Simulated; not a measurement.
# Mg2C (model cell, started as antifluorite): phonon inputs changed

Wanted: the effect of changed and faulty phonon settings on Mg2C (model cell, started as antifluorite).

Method: DFT LDA, scalar-relativistic, plane waves, PAW.

The structure was built from a prototype and need not be the compound's stable phase.

## 1. The structure

It takes space group Fm-3m (No. 225, cubic). Conventional cell: a = 5.357 Å, b = 5.357 Å, c = 5.357 Å, α = 90.00°, β = 90.00°, γ = 90.00°. Nearest to C lie 8 Mg at 2.32 Å. Mg has 4 C at 2.32 Å nearest. Farther neighbours are not listed.

## 2. The dispersion

The cell comes from relaxations at this level that are not shown. Stability and thermal properties need the whole zone. Linear response on a 4×4×4 q mesh gives force constants as far as a supercell of that size would.

input.yaml

```yaml
crystal:
  lattice:
    - [0.0, 2.6786068219, 2.6786068219]
    - [2.6786068219, 0.0, 2.6786068219]
    - [2.6786068219, 2.6786068219, 0.0]
  atoms:
    - { symbol: C, position: [0.0, 0.0, 0.0] }
    - { symbol: Mg, position: [0.25, 0.25, 0.25] }
    - { symbol: Mg, position: [0.75, 0.75, 0.75] }
kpoints:
  mp_grid: { grid: [8, 8, 8] }
hamiltonian:
  xc: lda
scf:
  occupations: { method: fixed }
output:
  eigenvalues: true
phonons:
  method: dfpt
  dielectric: true
  rigid_motions: translations
  raman: true
  qmesh: [4, 4, 4]
  temperatures: { t_max: 1000, t_step: 50 }
  qpath:
    path:
      - [[0.0, 0.0, 0.0], [0.5, 0.0, 0.5], [0.625, 0.25, 0.625]]
      - [[0.375, 0.375, 0.75], [0.0, 0.0, 0.0], [0.5, 0.5, 0.5], [0.5, 0.25, 0.75], [0.5, 0.0, 0.5]]
    npoints: 10
```

Command:

```
dft run input.yaml --threads 4 --pin off --max-ram 7168MiB --backend cpu --events-out ev --progress --plain --runs-dir out
```

Numbers of over 12 decimals in the logs are rounded to 6 here.

Log:

```text
Warning: phonons: the dynamical matrix that this run interpolates holds no multipole term above the dipole-dipole one, and a site of this crystal is no centre of inversion, so its interpolated transverse optical and acoustic branches and sound speeds can stay off near Gamma, and the density of states and the thermodynamics with them. What a run solves at a wave vector of phonons.qpoints, Gamma apart, where the deck admits one, is free of this, and under fd what a larger phonons.supercell samples
Engine: dft, aarch64-unknown-linux-gnu
Pseudopotentials: kind: paw
Pseudopotential: C, paw, valence charge 4, recommended cutoff 420 eV (normal), C.paw
Pseudopotential: Mg, paw, valence charge 10, recommended cutoff 420 eV (normal), Mg.paw
Functional definition: SPW92
  exchange = slater_x
  correlation = pw_c
Crystal: 3 atoms, lattice volume = 38.438 Å³
Basis set: ecut = 420 eV, 749 PW (Γ), exchange–correlation on 54×54×54 points (8 copies of the dense FFT grid, shifted against one another)
Bands: 16, of which v1, the nominal top of the filled ones, is band 12 counted from 1 (11 counted from 0)
Symmetry: 48 space group operations
k-points: 95 of 512 (irreducible under 4 space group operations, time reversal used)
Non-local potential: C, projectors of the file, l = 0: 2, l = 1: 2, l = 2: 1
Non-local potential: Mg, projectors of the file, l = 0: 3, l = 1: 2, l = 2: 1
PAW form: soft (Blöchl's): semilocal exchange-correlation on the pseudo side does not see the compensation charge
PAW frozen core: C, regenerated for the run's functional, and the local potential with it (the file was generated under x = pbe(κ = 0.804, μ = 0.219515), c = pbe(β = 0.066725))
PAW frozen core: Mg, regenerated for the run's functional, and the local potential with it (the file was generated under x = pbe(κ = 0.804, μ = 0.219515), c = pbe(β = 0.066725))
PAW one-centre angular grid: C, 110 points (default); XC on 64 Gauss nodes
PAW one-centre angular grid: Mg, 110 points (default); XC on 64 Gauss nodes
Initial density: superposition of atomic densities (neutral atoms: chi_scale 0, normalization atom), corrected by the library's trained network
Initial wavefunctions: pseudopotential atomic-orbital guess
Functional: x = slater, c = lda
SCF iter   1: F=—  HF=-4045.604622 eV  |F-HF|=—  |Δ(HF+E_count)|=         —  Δρ=9.27e-3  dr2=2.67e-2  ethr=1.77e-3  ⟨swp⟩=4.8  Hψ=6790  notcnv=0  defer=149
preconditioner: auto → none  [insulator: Δε(μ)=0.659 eV  Ē_g=9.596 eV  n_scr=14 (ndim 8)  ℏωp=16.9 eV  f_vac=0.000  ε∞_Penn≈4.1]
SCF iter   2: F=—  HF=-4045.591283 eV  |F-HF|=—  |Δ(HF+E_count)|=   1.33e-2  Δρ=4.22e-3  dr2=5.11e-3  ethr=1.11e-4  ⟨swp⟩=3.0  Hψ=3616  notcnv=0  defer=184
SCF iter   3: F=—  HF=-4045.589625 eV  |F-HF|=—  |Δ(HF+E_count)|=   1.66e-3  Δρ=1.41e-3  dr2=9.27e-4  ethr=2.13e-5  ⟨swp⟩=2.0  Hψ=2095  notcnv=0  defer=184
SCF iter   4: F=—  HF=-4045.589378 eV  |F-HF|=—  |Δ(HF+E_count)|=   2.47e-4  Δρ=5.63e-4  dr2=1.20e-4  ethr=3.86e-6  ⟨swp⟩=1.9  Hψ=1642  notcnv=0  defer=110
SCF iter   5: F=—  HF=-4045.589339 eV  |F-HF|=—  |Δ(HF+E_count)|=   3.86e-5  Δρ=1.12e-4  dr2=4.66e-6  ethr=5.02e-7  ⟨swp⟩=2.2  Hψ=1752  notcnv=0
SCF iter   6: F=—  HF=-4045.589339 eV  |F-HF|=—  |Δ(HF+E_count)|=   2.71e-8  Δρ=1.08e-5  dr2=4.35e-8  ethr=1.94e-8  ⟨swp⟩=2.7  Hψ=2270  notcnv=0
SCF iter   7: F=—  HF=-4045.589338 eV  |F-HF|=—  |Δ(HF+E_count)|=   1.10e-6  Δρ=6.44e-7  dr2=1.35e-10  ethr=1.81e-10  ⟨swp⟩=2.2  Hψ=1867  notcnv=0
SCF iter   8: F=-4045.589338 eV  HF=-4045.589338 eV  |F-HF|=1.82e-12  |Δ(HF+E_count)|=  2.46e-11  Δρ=2.06e-8  dr2=1.49e-13  ethr=1.00e-12  ⟨swp⟩=6.0  Hψ=6135  notcnv=0
SCF 1 converged in 8 iterations: F = -4045.589338 eV  dr2 = 1.49e-13
  greatest PAW one-centre occupation: 1.000 electrons in one spin orbital (limit 2), on the Mg atom at site 2 (counted from 0), in its partial waves of l = 1
DFPT response loops at Γ: preconditioner auto → none (the input reference at scf.mixing.eps_inf says where Resta's filter doesn't serve); β = 0.50; Broyden in place of MSR1
── the response to a field inside a basis, on 8×8×8 k-points: an SCF that follows is theirs, and a resumed run solves both again ──
Bands: 13, of which v1, the nominal top of the filled ones, is band 12 counted from 1 (11 counted from 0)
k-points: 60
Initial density: handed on by an earlier stage of this run
Initial wavefunctions: pseudopotential atomic-orbital guess (no wavefunctions were taken with the density)
Eigensolver: Dense (60 Hₖ)
SCF iter   1: F=—  HF=-4045.590942 eV  |F-HF|=—  |Δ(HF+E_count)|=         —  Δρ=2.33e-4  dr2=3.72e-6  ethr=1.00e-1
preconditioner: auto → none  [insulator: Δε(μ)=1.094 eV  Ē_g=7.051 eV  n_scr=14 (ndim 8)  ℏωp=16.9 eV  f_vac=0.000  ε∞_Penn≈6.8]
SCF iter   2: F=—  HF=-4045.590943 eV  |F-HF|=—  |Δ(HF+E_count)|=   9.08e-7  Δρ=1.15e-4  dr2=7.92e-7  ethr=1.55e-8
SCF iter   3: F=—  HF=-4045.590944 eV  |F-HF|=—  |Δ(HF+E_count)|=   4.94e-7  Δρ=2.78e-5  dr2=3.85e-7  ethr=3.30e-9
SCF iter   4: F=—  HF=-4045.590944 eV  |F-HF|=—  |Δ(HF+E_count)|=   9.46e-8  Δρ=4.39e-6  dr2=2.19e-9  ethr=1.61e-9
SCF iter   5: F=-4045.590944 eV  HF=-4045.590944 eV  |F-HF|=0.00e0  |Δ(HF+E_count)|=  7.82e-10  Δρ=1.93e-7  dr2=3.91e-12  ethr=9.14e-12
SCF 1 converged in 5 iterations: F = -4045.590944 eV  dr2 = 3.91e-12
  greatest PAW one-centre occupation: 1.000 electrons in one spin orbital (limit 2), on the Mg atom at site 1 (counted from 0), in its partial waves of l = 1
DFPT response loops at Γ: mixed as the last ones told, above
DFPT response loops at Γ: mixed as the last ones told, above
WARN: field response: ε∞ stands inside a basis, on 8×8×8 points; the force constants stand on the 8×8×8 k-mesh, whose period is 12.02 times the interband length at k = (0.0000, 0.0000, 0.0000), direct gap 1.802 eV, under 14: take them and everything formed from them as unconverged, and compare with a denser kpoints.mp_grid
NSCF: frozen V_eff on 29 k-points
NSCF: frozen V_eff on 576 k-points
DFPT response loops at q = (0, 0, 0.25) (fractional): preconditioner auto → Resta (q_TF=auto, 2.522 Å⁻¹)  ε∞=8.9 (no band partly filled); β = 1.00, the filter's whole step (`scf.mixing.beta` (0.50) is not read by the response loops at its default; to damp them type it under 1.00, their step now; it binds the ground state too); Broyden in place of MSR1
NSCF: frozen V_eff on 300 k-points
DFPT response loops at q = (0, 0, -0.5) (fractional): mixed as the last ones told, above
NSCF: frozen V_eff on 328 k-points
[...]
NSCF: frozen V_eff on 328 k-points
DFPT response loops at q = (0.25, -0.5, -0.25) (fractional): mixed as the last ones told, above
SCF converged after 8 iterations
Free energy (F): -4045.589338 eV
Harris-Foulkes:  -4045.589338 eV  (|F-HF|=1.82e-12)
Internal energy: -4045.589338 eV  (E = F + TS)
E sigma→0 (E₀):  -4045.589338 eV
Fermi energy:    7.843627 eV
--- Per-component energies (eV) ---
  E_band       = -632.710173
  E_kinetic    = 241.366180
  E_local      = -3046.641843  (includes V_loc(G=0)·N_el)
  E_nonlocal   = 219.489073
  E_hartree    = 1074.932658
  E_xc         = -106.944342
  E_vxc        = -136.380638  (∫ρ·V_xc dr)
  E_paw        = -631.850529  (= ΣΔE_a)
  E_vpaw       = -60.408283  (= ΣTr[D̂ρ^β])
  E_aug_tail   = 0.000023  (compensation charges beyond the density's cutoff)
  E_ewald      = -1796.304349
  E_core_change = 0.363791  (= ΣΔE_core)
  E_smearing   = -0.000000  (= −TS)
  E_closure    = 0.000000  (closes the sum)
  Σ components = -4045.589338   (vs F -4045.589338, Δ=0.00e0)
--- Band table (eV; the first three rows and the last of 95) ---
  k-point 0: bands = [... 8 lower, -2.8906, 7.8436, 7.8436, 7.8436, 9.6456, 14.5414, 14.5414, 14.5414]
  k-point 1: bands = [... 8 lower, -2.7151, 6.7256, 7.7704, 7.7704, 10.4912, 14.4156, 14.7137, 14.7137]
  k-point 2: bands = [... 8 lower, -2.2261, 5.0558, 7.6109, 7.6109, 11.2624, 14.2399, 14.3895, 14.3895]
  k-point 94: bands = [... 8 lower, -0.6452, 4.7210, 4.7210, 5.3664, 11.1042, 14.2297, 14.9361, 14.9361]
--- Phonons (Γ-DFPT): 2 representative perturbations + reference, on 95 of 512 k-points (Σ response iterations 6) ---
  k mesh reduced under 4 symmetry operations, with k and −k counted as one. Each operation leaves every solved perturbation unchanged. A smaller set is not considered because the run solves the response to a homogeneous field
  ASR residual: 6.161e-6 → 0.000e0 eV/Å²; symmetrization residual: 7.190e-7 eV/Å²
  ASR residual per site (eV/Å²): 2.52e-6 6.16e-6 6.16e-6
  Γ frequencies (cm⁻¹): 0.00 0.00 0.00 382.58 382.58 382.58 421.17 421.17 421.17
  ε∞ (high-frequency dielectric tensor):
        8.402225     0.000000    -0.000000
        0.000000     8.402225    -0.000000
       -0.000000    -0.000000     8.402225
  ε⁰ (static dielectric tensor: ions relaxed, cell fixed):
       16.052110     0.000000    -0.000000
        0.000000    16.052110    -0.000000
       -0.000000    -0.000000    16.052110
  ε⁰ − ε∞ (ionic part):
        7.649884     0.000000    -0.000000
        0.000000     7.649884    -0.000000
       -0.000000    -0.000000     7.649884
  softest optical mode at Γ: 382.58 cm⁻¹; the repairs (sum rule, projections) moved no ω² at Γ by more than (0.46 cm⁻¹)²
  Born effective charges Z* (e; rows j = field, columns β = displacement):
    site 0:
        -3.19515   -0.00000   -0.00000
        -0.00000   -3.19515    0.00000
        -0.00000   -0.00000   -3.19515
    site 1:
         1.59757    0.00000    0.00000
         0.00000    1.59757    0.00000
         0.00000   -0.00000    1.59757
    site 2:
         1.59757    0.00000    0.00000
         0.00000    1.59757   -0.00000
         0.00000    0.00000    1.59757
  Z* charge neutrality: 8.419e-4 e pre-enforcement
  solved inside a basis spanned on kpoints, on 8×8×8 k-points transformed towards the longest dipole: ε∞ is read to err by 2.5e-2, Z* by 1.3e-2 e (field_mesh: kpoints solves on kpoints); Z* is corrected for what the basis lacks
  Raman tensors (in the event stream and the table raman_tensors.tsv): an entry may err by 4.9e-2 Å², one of the second-order susceptibility by 5.0e-19 pm/V (basis, points and sum rule); their sum over the sites missed zero by 4.811e-16 Å² ahead of its enforcement
  optical modes at Γ without the LO–TO term, one row a degenerate level:
      ω (cm⁻¹)  modes    IR ((D/Å)²/amu)  static Raman (Å⁴/amu)  depolarisation
        382.58      3             0.0000                22.0841           0.750
        421.17      3            73.3641                 0.0000               —
  optical modes at Γ + LO–TO along q̂ = [1.0000, 0.0000, 0.0000]:
      ω (cm⁻¹)  modes    IR ((D/Å)²/amu)  static Raman (Å⁴/amu)  depolarisation
        382.58      3             0.0000                22.0841           0.750
        421.17      2            48.9094                 0.0000               —
        582.14      1            24.4547                 0.0000               —
  optical modes at Γ + LO–TO along q̂ = [0.0000, 1.0000, 0.0000]:
      ω (cm⁻¹)  modes    IR ((D/Å)²/amu)  static Raman (Å⁴/amu)  depolarisation
        382.58      3             0.0000                22.0841           0.750
        421.17      2            48.9094                 0.0000               —
        582.14      1            24.4547                 0.0000               —
  optical modes at Γ + LO–TO along q̂ = [0.0000, 0.0000, 1.0000]:
      ω (cm⁻¹)  modes    IR ((D/Å)²/amu)  static Raman (Å⁴/amu)  depolarisation
        382.58      3             0.0000                22.0841           0.750
        421.17      2            48.9094                 0.0000               —
        582.14      1            24.4547                 0.0000               —
--- Phonons (arbitrary-q DFPT): 8 irreducible q on the 4×4×4 mesh ---
  q = [0.0000, 0.0000, 0.0000] (star 1, of the zone-centre solve; hermiticity 1.43e-7, symmetrization 1.69e-8): -0.00 -0.00 -0.00 382.58 382.58 382.58 421.17 421.17 421.17
  q = [0.0000, 0.0000, 0.2500] (star 8, 2 solved perturbations on 288 of 512 k-point pairs; hermiticity 1.57e-7, symmetrization 2.99e-13): 167.48 167.48 212.05 359.26 359.26 372.15 420.29 420.29 561.75
  q = [0.0000, 0.0000, -0.5000] (star 4, 2 solved perturbations on 150 of 512 k-point pairs; hermiticity 8.02e-8, symmetrization 3.93e-13): 269.44 269.44 303.48 308.79 308.79 378.32 413.72 413.72 520.20
  q = [0.0000, 0.2500, 0.2500] (star 6, 4 solved perturbations in 528 linear systems a pass and spin channel, the states on 164 of 512 k-point pairs; hermiticity 1.87e-7, symmetrization 1.48e-13): 114.76 114.76 277.37 308.78 391.68 391.68 432.75 432.75 570.86
  q = [0.0000, 0.2500, -0.5000] (star 24, 4 solved perturbations in 1600 linear systems a pass and spin channel, the states on 512 of 512 k-point pairs; hermiticity 2.19e-7, symmetrization 1.44e-13): 176.93 190.60 204.58 373.95 381.54 407.91 427.72 468.81 523.05
  q = [0.0000, 0.2500, -0.2500] (star 12, 4 solved perturbations in 904 linear systems a pass and spin channel, the states on 288 of 512 k-point pairs; hermiticity 1.89e-7, symmetrization 3.84e-13): 123.99 284.19 294.11 295.53 319.39 415.76 417.24 464.53 534.07
  q = [0.0000, -0.5000, -0.5000] (star 3, 4 solved perturbations in 308 linear systems a pass and spin channel, the states on 95 of 512 k-point pairs; hermiticity 3.22e-7, symmetrization 1.91e-13): 84.78 142.78 142.78 400.94 400.94 437.53 437.53 492.82 505.32
  q = [0.2500, -0.5000, -0.2500] (star 6, 4 solved perturbations in 502 linear systems a pass and spin channel, the states on 164 of 512 k-point pairs; hermiticity 2.42e-7, symmetrization 1.69e-13): 107.15 126.43 301.48 301.48 424.05 449.88 455.04 482.43 482.43
  sum rule: each row above includes the acoustic sum rule's correction from the zone centre's row sums; it moved no ω² by more than (0.26 cm⁻¹)²
  mesh force constants: q→R imaginary residual 7.40e-18; ASR residual 6.161e-6 → 0.000e0 eV/Å²; symmetrization residual 1.066e-14 eV/Å²
  interpolated dispersion: 63 rows × 9 modes
  density of states and harmonic sums: on the 20×20×20 q-mesh, interpolated from the force constants of a 4×4×4 supercell (with the dipole–dipole term)
  largest difference from the sums on the solved wave vectors: F 9.27e-3 eV, S 1.33e-5 and C_V 3.97e-6 eV/K
  zero-point energy: 0.193178 eV/cell   skipped modes (ω ≤ 0): 3   left out of the sums: 4.17e-5 of the cell's modes: C_V's classical limit lies that fraction below 3 k_B per atom; for a crystal, a wire or a layer, F and S can be off by more, and a phonons.interpolated_qmesh denser along its periods is the remedy for the sampling
```

It took 1.8 min on 4 threads of Arm Neoverse V2, shared host; peak memory 1.2 GiB.

In the SCF lines HF is the Harris–Foulkes energy and dr2 the Hartree energy of the density residual, in eV; the loop may stop once dr2 is under the threshold and the program's other checks hold. Hψ counts applications of the Hamiltonian.

This step gave:

```
gap on the k-mesh                                       : 0.7658 eV
volume per atom                                         : 12.81 Å³
sum-rule residual before enforcement                    : 6.16e-6 eV/Å²
miss of the charge sum rule                             : 8.42e-4 e
estimated error of the dielectric tensor                : 0.02520
estimated error of the Born charges                     : 0.01345 e
lowest frequency on the path                            : 0 cm⁻¹
point group                                             : m-3m
highest frequency on the path or at a solved wavevector : 582.1 cm⁻¹
mean frequency                                          : 346.2 cm⁻¹
Debye temperature (second moment)                       : 684 K
logarithmic mean frequency                              : 317.5 cm⁻¹
highest optical mode at the zone centre (no LO-TO term) : 421.2 cm⁻¹
lowest optical zone-centre mode                         : 382.6 cm⁻¹
mean high-frequency dielectric constant                 : 8.402
largest Born charge (third of the trace)                : -3.195 e
```

Frequencies (cm⁻¹) solved at each irreducible wavevector; negative means imaginary. Frequencies by wavevector, by row:

```csv
q in reciprocal lattice units,star,mode 1,mode 2,mode 3,mode 4,mode 5,mode 6,mode 7,mode 8,mode 9
0 0 0,1,0,0,0,382.6,382.6,382.6,421.2,421.2,421.2
0 0 0.25,8,167.5,167.5,212.1,359.3,359.3,372.1,420.3,420.3,561.8
0 0 -0.5,4,269.4,269.4,303.5,308.8,308.8,378.3,413.7,413.7,520.2
0 0.25 0.25,6,114.8,114.8,277.4,308.8,391.7,391.7,432.8,432.8,570.9
0 0.25 -0.5,24,176.9,190.6,204.6,373.9,381.5,407.9,427.7,468.8,523
0 0.25 -0.25,12,124,284.2,294.1,295.5,319.4,415.8,417.2,464.5,534.1
0 -0.5 -0.5,3,84.8,142.8,142.8,400.9,400.9,437.5,437.5,492.8,505.3
0.25 -0.5 -0.25,6,107.2,126.4,301.5,301.5,424.1,449.9,455,482.4,482.4
```

Symmetry leaves 8 wavevectors to solve. The lowest mode among them, the acoustic zeros apart, lies at q = (0, -0.5, -0.5) and is real, 84.8 cm⁻¹.

The log warns of the k mesh: “the force constants stand on the 8×8×8 k-mesh, whose period is 12.02 times the interband length at k = (0.0000, 0.0000, 0.0000), direct gap 1.802 eV, under 14: take them and everything formed from them as unconverged”.

[end of part 1 of 3]

[Logs are printed without paths, hosts, clocks, repeated set-up lines and the standing remarks that a program may print on its own settings, such as how far it seeks lower states.]

[Hosts, paths, dates, database ids (printed as entryN), source tags and the programs' standing remarks are cut or masked in the printed files.]
